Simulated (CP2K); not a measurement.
# Core excitations of glyoxal, part 2 of 2

Aim: the absorption lines of gas-phase glyoxal (O K and C K edges), atom by atom, and how they depend on functional, basis and the core-level correction.

CP2K 2026.2; core excitations of glyoxal by linear-response TDDFT with core-valence separation.

So far. Step 2 (Geometry): The optimisation converged. Bond lengths (Å): O1–C2 1.219, C2–C3 1.527, C3–O4 1.219, C–H 1.115. Step 4 (GW2X correction, O K edge): Against PBEh(45%) in aug-cc-pVTZ, the leading line moves by +3.22 eV, to 528.53 eV.

## Step 6: GW2X correction, C K edge

Level of this step: core excitations by linear-response TDDFT with core-valence separation, all-electron GAPW, PBEh(45%), GW2X correction of the core level (CP2K).

Changed: GW2X switched on. The orbitals of the earlier run with this functional and basis are copied in, so most of the SCF is skipped.

Contents of run.inp:

```
&GLOBAL
  PROJECT mol
  RUN_TYPE ENERGY
  PRINT_LEVEL LOW
  PREFERRED_DIAG_LIBRARY SCALAPACK
&END GLOBAL
&FORCE_EVAL
  &DFT
    BASIS_SET_FILE_NAME EMSL_BASIS_SETS
    POTENTIAL_FILE_NAME POTENTIAL
    AUTO_BASIS RI_XAS MEDIUM
    CHARGE 0
    &MGRID
      CUTOFF 300
      REL_CUTOFF 50
      NGRIDS 5
    &END MGRID
    &QS
      METHOD GAPW
    &END QS
    &POISSON
      PERIODIC NONE
      PSOLVER WAVELET
    &END POISSON
    &SCF
      SCF_GUESS RESTART
      EPS_SCF 1.0E-07
      MAX_SCF 60
    &END SCF
    &XC
      &XC_FUNCTIONAL
        &HYB_GGA_XC_PBEH
          _BETA 0.45
        &END HYB_GGA_XC_PBEH
      &END XC_FUNCTIONAL
      &HF
        FRACTION 0.45
        &MEMORY
          MAX_MEMORY 3000
        &END MEMORY
      &END HF
    &END XC
    &XAS_TDP
      &DONOR_STATES
        DEFINE_EXCITED BY_INDEX
        ATOM_LIST 2
        STATE_TYPES 1s
        N_SEARCH 4
        LOCALIZE
      &END DONOR_STATES
      TAMM_DANCOFF T
      N_EXCITED 30
      GRID C 150 200
      &KERNEL
        RI_REGION 3
        &XC_FUNCTIONAL
          &HYB_GGA_XC_PBEH
            _BETA 0.45
          &END HYB_GGA_XC_PBEH
        &END XC_FUNCTIONAL
        &EXACT_EXCHANGE
          FRACTION 0.45
        &END EXACT_EXCHANGE
      &END KERNEL
      &GW2X
      &END GW2X
    &END XAS_TDP
    &LOCALIZE
    &END LOCALIZE
  &END DFT
  &SUBSYS
    &CELL
      ABC 11 11 11
      PERIODIC NONE
    &END CELL
    &TOPOLOGY
      &CENTER_COORDINATES
      &END CENTER_COORDINATES
    &END TOPOLOGY
    &COORD
      O     1.388758   -0.277870   -1.018660
      C     0.752215   -0.128598    0.010288
      C    -0.752396    0.128598   -0.010348
      O    -1.388505    0.277881    1.018848
      H     1.213647   -0.166743    1.024403
      H    -1.213719    0.166732   -1.024530
    &END COORD
    &KIND O
      BASIS_SET aug-cc-pVTZ
      POTENTIAL ALL
    &END KIND
    &KIND C
      BASIS_SET aug-cc-pVTZ
      POTENTIAL ALL
    &END KIND
    &KIND H
      BASIS_SET aug-cc-pVTZ
      POTENTIAL ALL
    &END KIND
  &END SUBSYS
&END FORCE_EVAL
```

Launch:

```bash
$ OMP_NUM_THREADS=2 cp2k.psmp -i run.inp -o run.out
```

Numbers of over 12 decimals in the logs are rounded to 6 here.

What it wrote:

```text
 [... SCF ...]
 Total energy:                                              -227.652865
 [...]
  # Start of calculations for donor state of type 1s for atom   2 of kind C
    The following localized MO(s) have been associated with the donor state(s)
    based on the overlap with the components of a minimal STO basis:
                                             Spin   MO index     overlap(sum)
                                                1          4          1.00860
[...]
3                        0.009426
      Final GW2X shift for this donor MO (eV):   5.646261
    Calculations done:
    First singlet XAS excitation energy (eV):                286.311042
    Ionization potentials for XPS (GW2X):                    294.901790
  !===========================================================================!
  !     End of TDDFPT driven X-rays absorption spectroscopy calculations      !
  !===========================================================================!
 ENERGY| Total FORCE_EVAL ( QS ) energy [hartree]           -226.663100
```

It took 26 s on 2 threads of Arm Neoverse V2, shared host; peak memory 3.1 GiB; 46 s of CPU time.

The closing ENERGY line (-226.663 Ha) differs from the SCF total energy (-227.653 Ha); it is printed after the GW2X step and isn't used here.

Against PBEh(45%) in aug-cc-pVTZ, the leading line moves by +5.64 eV, to 286.31 eV.

```
atom  GW2X shift (eV)  core ionisation energy (eV)  leading line (eV)  term value (eV)
  C2             5.65                       294.90             286.31             8.59
```

## Step 7: Another functional, C K edge

Changed: functional from PBEh(45%) to PBE.

Contents of run.inp:

```
&GLOBAL
  PROJECT mol
  RUN_TYPE ENERGY
  PRINT_LEVEL LOW
  PREFERRED_DIAG_LIBRARY SCALAPACK
&END GLOBAL
&FORCE_EVAL
  &DFT
    BASIS_SET_FILE_NAME EMSL_BASIS_SETS
    POTENTIAL_FILE_NAME POTENTIAL
    AUTO_BASIS RI_XAS MEDIUM
    CHARGE 0
    &MGRID
      CUTOFF 300
      REL_CUTOFF 50
      NGRIDS 5
    &END MGRID
    &QS
      METHOD GAPW
    &END QS
    &POISSON
      PERIODIC NONE
      PSOLVER WAVELET
    &END POISSON
    &SCF
      SCF_GUESS ATOMIC
      EPS_SCF 1.0E-07
      MAX_SCF 60
    &END SCF
    &XC
      &XC_FUNCTIONAL
        &PBE
        &END PBE
      &END XC_FUNCTIONAL
    &END XC
    &XAS_TDP
      &DONOR_STATES
        DEFINE_EXCITED BY_INDEX
        ATOM_LIST 2
        STATE_TYPES 1s
        N_SEARCH 4
        LOCALIZE
      &END DONOR_STATES
      TAMM_DANCOFF T
      N_EXCITED 30
      GRID C 150 200
      &KERNEL
        RI_REGION 3
        &XC_FUNCTIONAL
          &PBE
          &END PBE
        &END XC_FUNCTIONAL
      &END KERNEL
    &END XAS_TDP
    &LOCALIZE
    &END LOCALIZE
  &END DFT
  &SUBSYS
    &CELL
      ABC 11 11 11
      PERIODIC NONE
    &END CELL
    &TOPOLOGY
      &CENTER_COORDINATES
      &END CENTER_COORDINATES
    &END TOPOLOGY
    &COORD
      O     1.388758   -0.277870   -1.018660
      C     0.752215   -0.128598    0.010288
      C    -0.752396    0.128598   -0.010348
      O    -1.388505    0.277881    1.018848
      H     1.213647   -0.166743    1.024403
      H    -1.213719    0.166732   -1.024530
    &END COORD
    &KIND O
      BASIS_SET aug-cc-pVTZ
      POTENTIAL ALL
    &END KIND
    &KIND C
      BASIS_SET aug-cc-pVTZ
      POTENTIAL ALL
    &END KIND
    &KIND H
      BASIS_SET aug-cc-pVTZ
      POTENTIAL ALL
    &END KIND
  &END SUBSYS
&END FORCE_EVAL
```

What it wrote:

```text
 [... SCF ...]
 Total energy:                                              -227.661555
 [...]
  # Start of calculations for donor state of type 1s for atom   2 of kind C
    The following localized MO(s) have been associated with the donor state(s)
    based on the overlap with the components of a minimal STO basis:
                                             Spin   MO index     overlap(sum)
                                                1          4          1.01475
    The next best overlap for spin 1 is 0.00000 for MO with index    1
    Mulliken population analysis retricted to the associated MO(s) yields:
                                                  Spin  MO index     charge
                                                     1         4      1.017
    Calculations done:
    First singlet XAS excitation energy (eV):                267.998085
  !===========================================================================!
  !     End of TDDFPT driven X-rays absorption spectroscopy calculations      !
  !===========================================================================!
 ENERGY| Total FORCE_EVAL ( QS ) energy [hartree]           -227.661555
```

The job ended after 20 s (2 threads; peak memory 1.1 GiB; 34 s of CPU time).

Against PBEh(45%) in aug-cc-pVTZ, the leading line moves by -12.67 eV, to 268.00 eV; the strength of C2's goes from 0.0574 to 0.0132, so the two may not be the same state. The next line of C2 over the strength cut lies 3.27 eV higher, against 4.83.

## Step 8: Another basis, C K edge

Changed: basis from aug-cc-pVTZ to pc-2.

Contents of run.inp:

```
&GLOBAL
  PROJECT mol
  RUN_TYPE ENERGY
  PRINT_LEVEL LOW
  PREFERRED_DIAG_LIBRARY SCALAPACK
&END GLOBAL
&FORCE_EVAL
  &DFT
    BASIS_SET_FILE_NAME EMSL_BASIS_SETS
    POTENTIAL_FILE_NAME POTENTIAL
    AUTO_BASIS RI_XAS MEDIUM
    CHARGE 0
    &MGRID
      CUTOFF 300
      REL_CUTOFF 50
      NGRIDS 5
    &END MGRID
    &QS
      METHOD GAPW
    &END QS
    &POISSON
      PERIODIC NONE
      PSOLVER WAVELET
    &END POISSON
    &SCF
      SCF_GUESS ATOMIC
      EPS_SCF 1.0E-07
      MAX_SCF 60
    &END SCF
    &XC
      &XC_FUNCTIONAL
        &HYB_GGA_XC_PBEH
          _BETA 0.45
        &END HYB_GGA_XC_PBEH
      &END XC_FUNCTIONAL
      &HF
        FRACTION 0.45
        &MEMORY
          MAX_MEMORY 3000
        &END MEMORY
      &END HF
    &END XC
    &XAS_TDP
      &DONOR_STATES
        DEFINE_EXCITED BY_INDEX
        ATOM_LIST 2
        STATE_TYPES 1s
        N_SEARCH 4
        LOCALIZE
      &END DONOR_STATES
      TAMM_DANCOFF T
      N_EXCITED 30
      GRID C 150 200
      &KERNEL
        RI_REGION 3
        &XC_FUNCTIONAL
          &HYB_GGA_XC_PBEH
            _BETA 0.45
          &END HYB_GGA_XC_PBEH
        &END XC_FUNCTIONAL
        &EXACT_EXCHANGE
          FRACTION 0.45
        &END EXACT_EXCHANGE
      &END KERNEL
    &END XAS_TDP
    &LOCALIZE
    &END LOCALIZE
  &END DFT
  &SUBSYS
    &CELL
      ABC 11 11 11
      PERIODIC NONE
    &END CELL
    &TOPOLOGY
      &CENTER_COORDINATES
      &END CENTER_COORDINATES
    &END TOPOLOGY
    &COORD
      O     1.388758   -0.277870   -1.018660
      C     0.752215   -0.128598    0.010288
      C    -0.752396    0.128598   -0.010348
      O    -1.388505    0.277881    1.018848
      H     1.213647   -0.166743    1.024403
      H    -1.213719    0.166732   -1.024530
    &END COORD
    &KIND O
      BASIS_SET pc-2
      POTENTIAL ALL
    &END KIND
    &KIND C
      BASIS_SET pc-2
      POTENTIAL ALL
    &END KIND
    &KIND H
      BASIS_SET pc-2
      POTENTIAL ALL
    &END KIND
  &END SUBSYS
&END FORCE_EVAL
```

What it wrote:

```text
 [... SCF ...]
 Total energy:                                              -227.658538
 [...]
  # Start of calculations for donor state of type 1s for atom   2 of kind C
    The following localized MO(s) have been associated with the donor state(s)
    based on the overlap with the components of a minimal STO basis:
                                             Spin   MO index     overlap(sum)
                                                1          4          0.99847
    The next best overlap for spin 1 is 0.00000 for MO with index    1
    Mulliken population analysis retricted to the associated MO(s) yields:
                                                  Spin  MO index     charge
                                                     1         4      0.999
    Calculations done:
    First singlet XAS excitation energy (eV):                280.699781
  !===========================================================================!
  !     End of TDDFPT driven X-rays absorption spectroscopy calculations      !
  !===========================================================================!
 ENERGY| Total FORCE_EVAL ( QS ) energy [hartree]           -227.658538
```

Wall time 24 s (2 threads); peak memory 1.3 GiB; 42 s of CPU time.

Against PBEh(45%) in aug-cc-pVTZ, the leading line moves by +0.03 eV, to 280.70 eV. The next line of C2 over the strength cut lies 4.90 eV higher, against 4.83.

```csv
atom,energy (eV),states,"strength, one atom"
"C2 (bonded to C, O and H), 2 alike",280.70,1,0.0585
,285.60,1,0.0188
,287.25,1,0.0236
,288.58,1,0.0059
```

## Step 9: Another basis, O K edge

Changed: basis from aug-cc-pVTZ to 6-31G*.

Contents of run.inp:

```
&GLOBAL
  PROJECT mol
  RUN_TYPE ENERGY
  PRINT_LEVEL LOW
  PREFERRED_DIAG_LIBRARY SCALAPACK
&END GLOBAL
&FORCE_EVAL
  &DFT
    BASIS_SET_FILE_NAME EMSL_BASIS_SETS
    POTENTIAL_FILE_NAME POTENTIAL
    AUTO_BASIS RI_XAS MEDIUM
    CHARGE 0
    &MGRID
      CUTOFF 300
      REL_CUTOFF 50
      NGRIDS 5
    &END MGRID
    &QS
      METHOD GAPW
    &END QS
    &POISSON
      PERIODIC NONE
      PSOLVER WAVELET
    &END POISSON
    &SCF
      SCF_GUESS ATOMIC
      EPS_SCF 1.0E-07
      MAX_SCF 60
    &END SCF
    &XC
      &XC_FUNCTIONAL
        &HYB_GGA_XC_PBEH
          _BETA 0.45
        &END HYB_GGA_XC_PBEH
      &END XC_FUNCTIONAL
      &HF
        FRACTION 0.45
        &MEMORY
          MAX_MEMORY 3000
        &END MEMORY
      &END HF
    &END XC
    &XAS_TDP
      &DONOR_STATES
        DEFINE_EXCITED BY_INDEX
        ATOM_LIST 1
        STATE_TYPES 1s
        N_SEARCH 4
        LOCALIZE
      &END DONOR_STATES
      TAMM_DANCOFF T
      N_EXCITED 30
      GRID O 150 200
      &KERNEL
        RI_REGION 3
        &XC_FUNCTIONAL
          &HYB_GGA_XC_PBEH
            _BETA 0.45
          &END HYB_GGA_XC_PBEH
        &END XC_FUNCTIONAL
        &EXACT_EXCHANGE
          FRACTION 0.45
        &END EXACT_EXCHANGE
      &END KERNEL
    &END XAS_TDP
    &LOCALIZE
    &END LOCALIZE
  &END DFT
  &SUBSYS
    &CELL
      ABC 11 11 11
      PERIODIC NONE
    &END CELL
    &TOPOLOGY
      &CENTER_COORDINATES
      &END CENTER_COORDINATES
    &END TOPOLOGY
    &COORD
      O     1.388758   -0.277870   -1.018660
      C     0.752215   -0.128598    0.010288
      C    -0.752396    0.128598   -0.010348
      O    -1.388505    0.277881    1.018848
      H     1.213647   -0.166743    1.024403
      H    -1.213719    0.166732   -1.024530
    &END COORD
    &KIND O
      BASIS_SET 6-31G*
      POTENTIAL ALL
    &END KIND
    &KIND C
      BASIS_SET 6-31G*
      POTENTIAL ALL
    &END KIND
    &KIND H
      BASIS_SET 6-31G*
      POTENTIAL ALL
    &END KIND
  &END SUBSYS
&END FORCE_EVAL
```

What it wrote:

```text
 [... SCF ...]
 Total energy:                                              -227.562757
 [...]
  # Start of calculations for donor state of type 1s for atom   1 of kind O
    The following localized MO(s) have been associated with the donor state(s)
    based on the overlap with the components of a minimal STO basis:
                                             Spin   MO index     overlap(sum)
                                                1          2          0.99851
    The next best overlap for spin 1 is 0.00000 for MO with index    1
    Mulliken population analysis retricted to the associated MO(s) yields:
                                                  Spin  MO index     charge
                                                     1         2      0.999
    Calculations done:
    First singlet XAS excitation energy (eV):                525.698010
  !===========================================================================!
  !     End of TDDFPT driven X-rays absorption spectroscopy calculations      !
  !===========================================================================!
 ENERGY| Total FORCE_EVAL ( QS ) energy [hartree]           -227.562757
```

It took 13 s on 2 threads; peak memory 0.97 GiB; 21 s of CPU time.

Against PBEh(45%) in aug-cc-pVTZ, the leading line moves by +0.39 eV, to 525.70 eV. The next line of O1 over the strength cut lies 6.82 eV higher, against 6.39.

```csv
atom,energy (eV),states,"strength, one atom"
"O1 (bonded to C), 2 alike",525.70,1,0.0468
,532.52,1,0.0033
,535.25,1,0.0037
,535.82,1,0.0151
```

## Step 10: The O K edge level by level

```csv
level,exact exchange (%),O1 (eV)
PBEh(45%),45,525.31
PBEh(45%) + GW2X,45,528.53
```

Leading lines.

## Step 11: The C K edge level by level

```
           level  exact exchange (%)  C2 (eV)
             PBE                   0   268.00
       PBEh(45%)                  45   280.67
PBEh(45%) + GW2X                  45   286.31
```

Leading lines.

## Step 12: Summary of results

| Property | Result |
| --- | --- |
| O 1s ionisation energy, PBEh(45%) + GW2X | O1 537.26 eV |
| C 1s ionisation energy, PBEh(45%) + GW2X | C2 294.90 eV |
| O K edge, leading lines, PBEh(45%) + GW2X | O1 528.53 eV |
| C K edge, leading lines, PBEh(45%) + GW2X | C2 286.31 eV |

**Reading.** At the C K edge the leading line of C2 moves from 268.0 eV (PBE) to 280.7 eV (PBEh(45%)); with GW2X it lies at 286.3 eV (PBEh(45%)). Lines are vertical, at one geometry, with no vibrational structure. GW2X ionisation energies and lines can be off by 1 to 2 eV either way, and a good line position may hide errors that cancel. These values hold no scalar relativity, about 0.4 eV for O 1s. Rydberg lines, and the discretised continuum above threshold, depend on the basis and the box.

[Banner, clock and machine lines of the logs are left out without a mark of their own.]

[Logs are printed without paths, hosts, clocks, repeated set-up lines and the standing remarks that a program may print on its own settings, such as how far it seeks lower states.]

[Hosts, paths, dates, database ids (printed as entryN), source tags and the programs' standing remarks are cut or masked in the printed files.]
